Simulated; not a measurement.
# Calculated records

```
! title: Hg2Ge (model cell, started as antifluorite): phonons and vibrational spectra
! method: DFT LDA, scalar-relativistic, plane waves, PAW
! program: unnamed code
! settings of one run: cutoff 420 eV, 12×12×12 k-mesh, 4×4×4 q-mesh, Methfessel-Paxton occupations, smearing width 0.15 eV
! cost: 5 runs, 52 min in all on 4 threads of Arm Neoverse N1, shared host (the runs of this entry)
! notes: The structure was built from a prototype and need not be the compound’s stable phase. The program’s warnings: eigensolver not converged, phonon interpolation lacks quadrupole term and vibrations at or below zero. With no gap, or one that is small against the smearing, the frequencies hang on the k mesh and the smearing, most of all near Kohn anomalies. Spin-orbit coupling is left out, which can matter for the heavy elements here. A phonon run warned that its eigensolver left some bands unconverged in a pass. The starting cell was built on a prototype and not taken from a measurement, so the phase need not exist. [rest of the remark cut]
! space group after relaxation (within 0.01 Å): Fm-3m
! volume per atom: 22.8 Å³
! electronic character: no gap on this mesh
! highest optical mode at the zone centre (no LO-TO term): 95.6 cm⁻¹
! lowest optical zone-centre mode: 67.3 cm⁻¹
! lowest mode on the q mesh (acoustic modes at Γ apart): -15.4 cm⁻¹
! highest frequency on the path or at a solved wavevector: 142 cm⁻¹
! imaginary modes on the 4×4×4 q mesh: yes
CELL_PARAMETERS angstrom
0.00000 3.24428 3.24428
3.24428 0.00000 3.24428
3.24428 3.24428 0.00000
ATOMIC_POSITIONS crystal
Ge 0.00000 0.00000 0.00000
Hg 0.25000 0.25000 0.25000
Hg 0.75000 0.75000 0.75000
```

[Logs are printed without paths, hosts, clocks, repeated set-up lines and the standing remarks that a program may print on its own settings, such as how far it seeks lower states.]

[Hosts, paths, dates, database ids (printed as entryN), source tags and the programs' standing remarks are cut or masked in the printed files.]
